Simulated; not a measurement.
# Ag(100) / 1 layer Au(100) / Ag(100): resistance against film thickness

Aim: what a thin film of another metal adds to the resistance, first Ag(100) / 1 layer Au(100) / Ag(100).

Program: an electronic-structure code. Level of theory: plane-wave DFT, PBEsol, PAW files; ballistic transport by layer matching (Landauer), zero bias. Results are calculated unless marked as measured.

### 1. The starting structure

The cell holds 9 atoms: 8 Ag and 1 Au. Cell: a = 2.889 Å, b = 2.889 Å, c = 18.489 Å, α = 85.5°, β = 85.5°, γ = 90.0°. It derives from Ag and Au. Regions: lead, 8 atoms (8 Ag); films, 1 atom (1 Au). The structure is stacked along c, and the current runs across the ab planes.

### 2. With 1 layer

The film is laid into the lead at the lead's in-plane lattice, and the cell closes on the lead's own image. The mesh across the current, 26×26, is finer than the density's, because channels open and close sharply across the zone. Energies from -1 to 1 eV in steps of 0.036 eV cover the slope of the Fermi function at 300 K, so the program can form a conductance.

input.yaml

```yaml
crystal:
  lattice:
    - [2.8893797293, 0.0, 0.0]
    - [0.0, 2.8893797293, 0.0]
    - [1.4446898646, 1.4446898646, 18.3759981859]
  atoms:
    - { symbol: Ag, position: [0.972204231, 0.972204231, 0.0555915379] }
    - { symbol: Ag, position: [0.4166126931, 0.4166126931, 0.1667746138] }
    - { symbol: Ag, position: [0.8610211552, 0.8610211552, 0.2779576896] }
    - { symbol: Ag, position: [0.3054296173, 0.3054296173, 0.3891407655] }
    - { symbol: Au, position: [0.75, 0.75, 0.5] }
    - { symbol: Ag, position: [0.1945703827, 0.1945703827, 0.6108592345] }
    - { symbol: Ag, position: [0.6389788448, 0.6389788448, 0.7220423104] }
    - { symbol: Ag, position: [0.0833873069, 0.0833873069, 0.8332253862] }
    - { symbol: Ag, position: [0.527795769, 0.527795769, 0.9444084621] }
kpoints:
  mp_grid: { grid: [13, 13, 2] }
hamiltonian:
  xc: pbesol
scf:
  occupations: { method: fermi_dirac, width: 0.1 }
output:
  transmission: { leads: [[0, 1]], kmesh: [26, 26], e_range: [-1.0, 1.0], de: 0.036 }
  write_potential: true
  write_density: true
  volumetric_format: npy
  elf: true
```

The run is started by

```console
> dft run input.yaml --threads 4 --pin off --max-ram 8192MiB --backend cpu --events-out ev --progress --plain --runs-dir out
```

Numbers of over 12 decimals in the logs are rounded to 6 here.

The log of the run:

```text
Warning: crystal.symmetry: narrowed to the stabiliser of the k-point mesh — unitary ops 16 → 4; excluded 12 operations that carry a point of the 13×13×2 mesh (shift [0, 0, 0]) off the mesh (the run samples exactly the mesh kpoints.mp_grid names, as under crystal.symmetry.detect: false, and its converged state has the mesh's symmetry, not the crystal's; ε∞, the Born charges and the force constants of a linear response (`dielectric:` by the response, `phonons.method: dfpt`) are averaged over those of the crystal's operations that the state keeps within a tolerance, where `mesh_tensors`, `unaveraged_element` or `gamma_mean_max_change_ev_ang2` stands beside them; [rest of the remark cut]
Engine: dft, aarch64-unknown-linux-gnu
Pseudopotentials: kind: paw
Pseudopotential: Ag, paw, valence charge 19, recommended cutoff 420 eV (normal), Ag.paw
Pseudopotential: Au, paw, valence charge 19, recommended cutoff 420 eV (normal), Au.paw
Functional definition: PBEsol
  exchange = pbesol_x
  correlation = pbesol_c
Crystal: 9 atoms, lattice volume = 153.412 Å³
Basis set: ecut = 420 eV, 2969 PW (Γ)
Bands: 103, of which v1, the nominal top of the filled ones, is band 86 counted from 1 (85 counted from 0)
Symmetry: 4 space group operations
k-points: 98 of 338
Non-local potential: Ag, projectors of the file, l = 0: 3, l = 1: 2, l = 2: 2, l = 3: 1
Non-local potential: Au, projectors of the file, l = 0: 3, l = 1: 2, l = 2: 2, l = 3: 1
PAW form: soft (Blöchl's): semilocal exchange-correlation on the pseudo side does not see the compensation charge
PAW frozen core: Ag, regenerated for the run's functional, and the local potential with it (the file was generated under x = pbe(κ = 0.804, μ = 0.219515), c = pbe(β = 0.066725))
PAW frozen core: Au, regenerated for the run's functional, and the local potential with it (the file was generated under x = pbe(κ = 0.804, μ = 0.219515), c = pbe(β = 0.066725))
PAW one-centre angular grid: Ag, 590 points (default); XC on 64 Gauss nodes
PAW one-centre angular grid: Au, 590 points (default); XC on 64 Gauss nodes
Initial density: superposition of atomic densities (neutral atoms: chi_scale 0, normalization atom), corrected by the library's trained network
Initial wavefunctions: pseudopotential atomic-orbital guess
Functional: x = pbesol(κ = 0.804, μ = 0.123457), c = pbesol(β = 0.046)
SCF iter   1: F=—  HF=-73185.260289 eV  |F-HF|=—  |Δ(HF+E_count)|=         —  Δρ=9.92e-3  dr2=1.81e-1  ethr=1.77e-3  ⟨swp⟩=4.8  Hψ=30181  notcnv=0  defer=500
preconditioner: auto → Kerker (q_TF=auto, 2.778 Å⁻¹)  [metal: Δε(μ)=0.007 eV  Ē_g=10.896 eV  σ=0.100 eV  W_gap=0.02  n_scr=56 (ndim 8)  ℏωp=29.8 eV  f_vac=0.000  D(μ)=2.36/eV (n_scr^D=8)]
SCF iter   2: F=—  HF=-73185.224149 eV  |F-HF|=—  |Δ(HF+E_count)|=   3.61e-2  Δρ=2.83e-3  dr2=3.70e-2  ethr=1.06e-4  ⟨swp⟩=2.4  Hψ=17100  notcnv=0  defer=559
SCF iter   3: F=—  HF=-73185.220158 eV  |F-HF|=—  |Δ(HF+E_count)|=   3.99e-3  Δρ=1.09e-3  dr2=1.33e-2  ethr=2.16e-5  ⟨swp⟩=1.0  Hψ=9333  notcnv=0  defer=559
SCF iter   4: F=—  HF=-73185.219493 eV  |F-HF|=—  |Δ(HF+E_count)|=   6.65e-4  Δρ=3.30e-4  dr2=2.84e-3  ethr=7.80e-6  ⟨swp⟩=1.0  Hψ=9333  notcnv=0  defer=559
SCF iter   5: F=—  HF=-73185.219358 eV  |F-HF|=—  |Δ(HF+E_count)|=   1.35e-4  Δρ=1.87e-4  dr2=4.31e-4  ethr=1.66e-6  ⟨swp⟩=1.0  Hψ=9333  notcnv=0  defer=559
SCF iter   6: F=—  HF=-73185.219339 eV  |F-HF|=—  |Δ(HF+E_count)|=   1.91e-5  Δρ=9.29e-5  dr2=2.89e-5  ethr=2.52e-7  ⟨swp⟩=1.1  Hψ=9345  notcnv=0  defer=559
SCF iter   7: F=—  HF=-73185.219361 eV  |F-HF|=—  |Δ(HF+E_count)|=   2.19e-5  Δρ=3.45e-5  dr2=6.40e-6  ethr=1.69e-8  ⟨swp⟩=2.6  Hψ=16051  notcnv=0  defer=559
SCF iter   8: F=—  HF=-73185.219360 eV  |F-HF|=—  |Δ(HF+E_count)|=   4.84e-7  Δρ=1.40e-5  dr2=1.16e-6  ethr=3.74e-9  ⟨swp⟩=1.6  Hψ=12436  notcnv=0  defer=559
SCF iter   9: F=—  HF=-73185.219360 eV  |F-HF|=—  |Δ(HF+E_count)|=   1.60e-7  Δρ=4.86e-6  dr2=1.29e-7  ethr=6.77e-10  ⟨swp⟩=2.2  Hψ=13772  notcnv=0  defer=559
SCF iter  10: F=-73185.219360 eV  HF=-73185.219360 eV  |F-HF|=8.13e-9  |Δ(HF+E_count)|=   1.48e-8  Δρ=1.52e-6  dr2=9.18e-9  ethr=5.85e-11  ⟨swp⟩=8.0  Hψ=32454  notcnv=0
SCF 1 converged in 10 iterations: F = -73185.219360 eV  dr2 = 9.18e-9
  greatest PAW one-centre occupation: 1.001 electrons in one spin orbital (limit 2), on the Au atom at site 4 (counted from 0), in its partial waves of l = 0
transmission: 443 of 4392 steps passed
transmission: 879 of 4392 steps passed
[...]
transmission: 4392 of 4392 steps passed
SCF converged after 10 iterations
Free energy (F): -73185.219360 eV
Harris-Foulkes:  -73185.219360 eV  (|F-HF|=8.13e-9)
Internal energy: -73185.141423 eV  (E = F + TS)
E sigma→0 (E₀):  -73185.180392 eV
Entropy (-TS):   -0.077937 eV (-8.660 meV/atom)
Fermi energy:    17.577059 eV
--- Per-component energies (eV) ---
  E_band       = -2103.442886
  E_kinetic    = 4821.322887
  E_local      = -19253.473049  (includes V_loc(G=0)·N_el)
  E_nonlocal   = 737.506273
  E_hartree    = 8696.193626
  E_xc         = -1695.671365
  E_vxc        = -2149.049647  (∫ρ·V_xc dr)
  E_paw        = -40241.473135  (= ΣΔE_a)
  E_vpaw       = -3652.138630  (= ΣTr[D̂ρ^β])
  E_aug_tail   = 0.003892  (compensation charges beyond the density's cutoff)
  E_ewald      = -26252.441944
  E_core_change = 2.891392  (= ΣΔE_core)
  E_smearing   = -0.077937  (= −TS)
  E_closure    = 0.000000  (closes the sum)
  Σ components = -73185.219360   (vs F -73185.219360, Δ=0.00e0)
--- Band table (eV; the first three rows and the last of 98) ---
  k-point 0: bands = [... 82 lower, 14.7536, 15.0937, 15.0947, 15.1308, 15.2169, 15.2561, 18.2015, 18.2472, ... 13 higher]
  k-point 1: bands = [... 82 lower, 14.6613, 14.6622, 15.1052, 15.1062, 15.1308, 16.7163, 16.7224, 19.0132, ... 13 higher]
  k-point 2: bands = [... 82 lower, 14.7303, 14.7814, 15.0987, 15.0998, 15.5449, 15.7693, 18.4621, 18.6702, ... 13 higher]
  k-point 97: bands = [... 82 lower, 19.0217, 19.1840, 20.3483, 20.5076, 20.7373, 20.9993, 22.5973, 22.8089, ... 13 higher]
--- Transmission ---
  basis      : 69 plane waves across, 24 finite elements along
  points     : 183, standing for a mesh of 26 x 26
  filling    : by the input's occupations and mesh, since the crystals that have channels conduct as metals do. If one of these is a semiconductor, that mesh has misplaced its level
  energies   : 56 from -1.000000 to 0.980000 eV about the Fermi level, 0.036000 eV apart; the leads are filled to 0.000000 eV, and channels, transmission and decay are at 0.008000 eV
  crystal 0  : Ag1, at the sites [0, 1], period 2.0431 Å, over 16.34 Å; its Hamiltonian steps by up to 1.8 meV
    offset         : up to 0.0000 Å between an atom of the period and one for which it stands
    filled         : 34.0 meV over the level at which it is neutral
    channels       : 9.245562e-1 a spin
    conductance    : 8.5647e14 S/m² at 300 K; may be off by some 0.0 % by where its bands' edges are placed, 4.6 % from the k-mesh, 0.6 % from the distance to neutral
    slowest decay  : 0.0748 /Å at (0.5000, 0.2308)
  junction   : crystal 0 to crystal 0, 0.70 to 17.03 Å
    transmission   : 8.623976e-1 a spin
    conductance    : 7.9988e14 S/m² at 300 K (8.0963e14 on every other point, 7.9996e14 on every other energy)
    error estimate : 0.0 % from the energy spacing and 0.0 % from band edges of the leads and from resonances (wavevectors taken as independent; lower de), 4.6 % from the k-mesh, 0.1 % from the steps of its leads' Hamiltonians or their offsets (lay more layers), 0.6 % from the distance to neutral
    resistance     : 8.2631e-5 Ω µm² beyond half of each lead's own
```

It took 3.5 min on 4 threads of Arm Neoverse V2, shared host; peak memory 1.2 GiB.

Numbers from this step:

- free energy: -73185.2194 eV
- energy at zero smearing: -73185.1804 eV
- Fermi energy: 17.58 eV
- cell area: 8.349 Å²
- step of the lead's potential: 1.8 meV
- ballistic conductance of the lead: 8.56e14 S/m²
- estimated errors of the lead's conductance: 0, 4.6, 0.6 % (band edges, k-mesh, distance from neutral)
- lead conductance per cell: 0.9228 G₀
- conductance of the junction: 8.00e14 S/m²
- junction conductance per cell: 0.8619 G₀
- estimated errors of the junction's conductance: 0, 0, 4.6, 0.1, 0.6 % (energy step, band edges, k-mesh, leads' steps, distance from neutral)
- area resistance that the stack adds (contact term taken off, spin by spin): 0.08263 fΩ m²

Per spin. The transmission, zone mean by energy, zero at the Fermi level:

energy (eV), transmission, zone mean and a bar from the least value:
```
   -1.000      0.735 
   -0.892      0.754 ###
   -0.820      0.763 #####
   -0.712      0.781 ########
   -0.640      0.785 #########
   -0.532      0.805 ############
   -0.424      0.808 ############
   -0.352      0.810 #############
   -0.244      0.834 #################
   -0.136      0.849 ###################
   -0.064      0.853 ####################
    0.008      0.862 ######################
    0.044      0.874 ########################
    0.116      0.880 #########################
    0.224      0.880 #########################
    0.332      0.877 ########################
    0.404      0.872 #######################
    0.512      0.891 ##########################
    0.620      0.897 ############################
    0.692      0.886 ##########################
    0.800      0.895 ###########################
    0.872      0.897 ###########################
    0.980      0.911 ##############################
```

Per spin. The open channels, zone mean, lead by energy, zero at the Fermi level:

```
energy (eV)  open channels, zone mean, lead
     -1.000                           0.800
     -0.892                           0.818
     -0.820                           0.818
     -0.712                           0.842
     -0.640                           0.842
     -0.532                           0.871
     -0.424                           0.889
     -0.352                           0.877
     -0.244                           0.913
     -0.136                           0.925
     -0.064                           0.913
      0.008                           0.925
      0.044                           0.936
      0.116                           0.936
      0.224                           0.948
      0.332                           0.948
      0.404                           0.936
      0.512                           0.960
      0.620                           0.960
      0.692                           0.960
      0.800                           0.960
      0.872                           0.960
      0.980                           0.978
```

Transmission over k1 and k2. At 0.0080 eV from the Fermi level.

Values, 12 rows by 16 columns, each cell a mean:
```
0.00 0.10 0.54 0.85 0.89 0.93 0.98 1.00 0.99 0.99 0.96 0.91 0.88 0.76 0.37 0.02
0.13 0.70 0.81 0.83 0.87 0.93 0.97 0.99 0.99 0.99 0.96 0.91 0.86 0.82 0.81 0.52
0.34 0.86 0.85 0.87 0.90 0.94 0.96 0.98 0.98 0.98 0.96 0.92 0.89 0.86 0.85 0.88
1.27 0.91 0.92 0.92 0.93 0.95 0.97 0.98 0.98 0.98 0.96 0.94 0.93 0.92 0.92 0.92
1.11 0.98 0.98 0.97 0.97 0.97 0.98 0.99 0.99 0.99 0.98 0.97 0.97 0.97 0.98 0.98
0.38 1.00 0.99 0.98 0.98 0.98 0.99 1.00 1.00 1.00 0.99 0.98 0.98 0.99 1.00 0.99
0.47 0.99 0.99 0.98 0.98 0.98 0.99 1.00 1.00 0.99 0.99 0.98 0.98 0.98 0.99 0.99
1.55 0.95 0.95 0.95 0.95 0.96 0.98 0.99 0.99 0.98 0.97 0.96 0.95 0.95 0.95 0.95
0.71 0.89 0.88 0.90 0.92 0.94 0.97 0.98 0.98 0.97 0.96 0.93 0.91 0.89 0.88 0.90
0.29 0.82 0.83 0.85 0.89 0.93 0.97 0.98 0.99 0.98 0.96 0.91 0.87 0.83 0.83 0.78
0.03 0.43 0.80 0.83 0.87 0.93 0.98 1.00 1.00 0.99 0.96 0.90 0.86 0.82 0.72 0.23
0.00 0.01 0.17 0.46 0.55 1.39 1.21 0.54 0.53 0.67 1.41 1.11 0.48 0.38 0.08 0.00
```
Columns: k1 (b1) from -0.5 to 0.462; rows upwards: k2 (b2) from -0.5 to 0.462.

Open channels over k1 and k2. At 0.0080 eV from the Fermi level.

Ten even steps from '_' (0.00) to '@' (2.00):
```
________++++++++++++++++++++++++++++++++++++++______
______++++++++++++++++++++++++++++++++++++++++++____
____++++++++++++++++++++++++++++++++++++++++++++++__
__++++++++++++++++++++++++++++++++++++++++++++++++++
__++++++++++++++++++++++++++++++++++++++++++++++++++
__++++++++++++++++++++++++++++++++++++++++++++++++++
__++++++++++++++++++++++++++++++++++++++++++++++++++
@@++++++++++++++++++++++++++++++++++++++++++++++++++
@@++++++++++++++++++++++++++++++++++++++++++++++++++
@@++++++++++++++++++++++++++++++++++++++++++++++++++
__++++++++++++++++++++++++++++++++++++++++++++++++++
__++++++++++++++++++++++++++++++++++++++++++++++++++
__++++++++++++++++++++++++++++++++++++++++++++++++++
__++++++++++++++++++++++++++++++++++++++++++++++++++
__++++++++++++++++++++++++++++++++++++++++++++++++++
@@++++++++++++++++++++++++++++++++++++++++++++++++++
@@++++++++++++++++++++++++++++++++++++++++++++++++++
@@++++++++++++++++++++++++++++++++++++++++++++++++++
__++++++++++++++++++++++++++++++++++++++++++++++++++
__++++++++++++++++++++++++++++++++++++++++++++++++++
__++++++++++++++++++++++++++++++++++++++++++++++++++
__++++++++++++++++++++++++++++++++++++++++++++++++++
____++++++++++++++++++++++++++++++++++++++++++++++__
______++++++++++++++++++++++++++++++++++++++++++____
________++++++++++++++++++++++++++++++++++++++______
________________@@@@@@__________@@@@@@______________
```
Columns: k1 (b1) from -0.5 to 0.462; rows upwards: k2 (b2) from -0.5 to 0.462.

Electrostatic potential energy in the ca plane at fractional y = 0.083, with atoms of Ag within 0.2 Å of it. With pseudopotentials it is smooth inside the atoms' cores, unlike the true potential.

Ten even steps from '0' (-19 eV) to '9' (20 eV), each cell a mean:
```
61004899996214899999877898657999998401489999
84126999997324899999865899989999999755799999
98678998998656899899866899999999999988999999
99999987799888986579988998778999999999999999
99999986789999974248999996225899999756899999
87679987799999973137999983002799998311599999
73137999999878985348999983001799997100289999
61005999997446898779999995113799997100279999
```
Columns run along c (18.5 Å; values clipped at the 3rd and 97th percentile), rows up along a (2.9 Å). Atoms in or near the plane, at fractional coordinates: Ag at (0.83, 0.08).

Valence density in the ca plane at fractional y = 0.083, with atoms of Ag within 0.2 Å of it. It is the smooth field of the valence electrons, not physical close to the nuclei.

Values in e/Å³, 5 rows by 16 columns, each cell a mean:
```
 4  4  0  0  3  0  0  0  0  1  0  0  1  4  0  0
 1  1  0  0  1  0  0  0  1  0  0  0  0  0  0  0
 0  0  1  0  0  0  2  0  0  1  1  0  0  0  0  0
 1  1  0  0  0  1  3  0  0  6  3  0  1  6  0  0
 5  4  0  0  1  0  1  0  0  4  3  0  2 13  1  0
```
Columns run along c (18.5 Å), rows up along a (2.9 Å). Atoms in or near the plane, at fractional coordinates: Ag at (0.83, 0.08).

ELF in the ca plane at fractional y = 0.083, with atoms of Ag within 0.2 Å of it. It is the smooth field of the valence electrons, not physical close to the nuclei.

Ten even steps from '0' (0.16) to '9' (0.76), each cell a mean:
```
26873000001453000000122100221000000366300000
03541000001453000000123110000000000122100000
00210000000231000000122110000000000000000000
00000001100000001210011100110000000000000000
00000001100000013530000002452000000122000000
01210001100000014541000004775100000465200000
14641000000010002430000004785100001698510000
26873000001332000100011002564100001699510000
```
Columns run along c (18.5 Å), rows up along a (2.9 Å). Atoms in or near the plane, at fractional coordinates: Ag at (0.83, 0.08).

The lead's potential steps by 1.8 meV from period to period, small in itself. The program estimates the junction's conductance to 4.6 % from the k-mesh, 0.6 % from the leads' distance from neutral and 0.1 % from their steps.

By hand: 1/G − 1/G_lead = 1/0.7999 − 1/0.8565 = 0.0826 fΩ m² with G in 10¹⁵ S/m².

(Part 1 of 3 ends here.)

[Logs are printed without paths, hosts, clocks, repeated set-up lines and the standing remarks that a program may print on its own settings, such as how far it seeks lower states.]

[Hosts, paths, dates, database ids (printed as entryN), source tags and the programs' standing remarks are cut or masked in the printed files.]
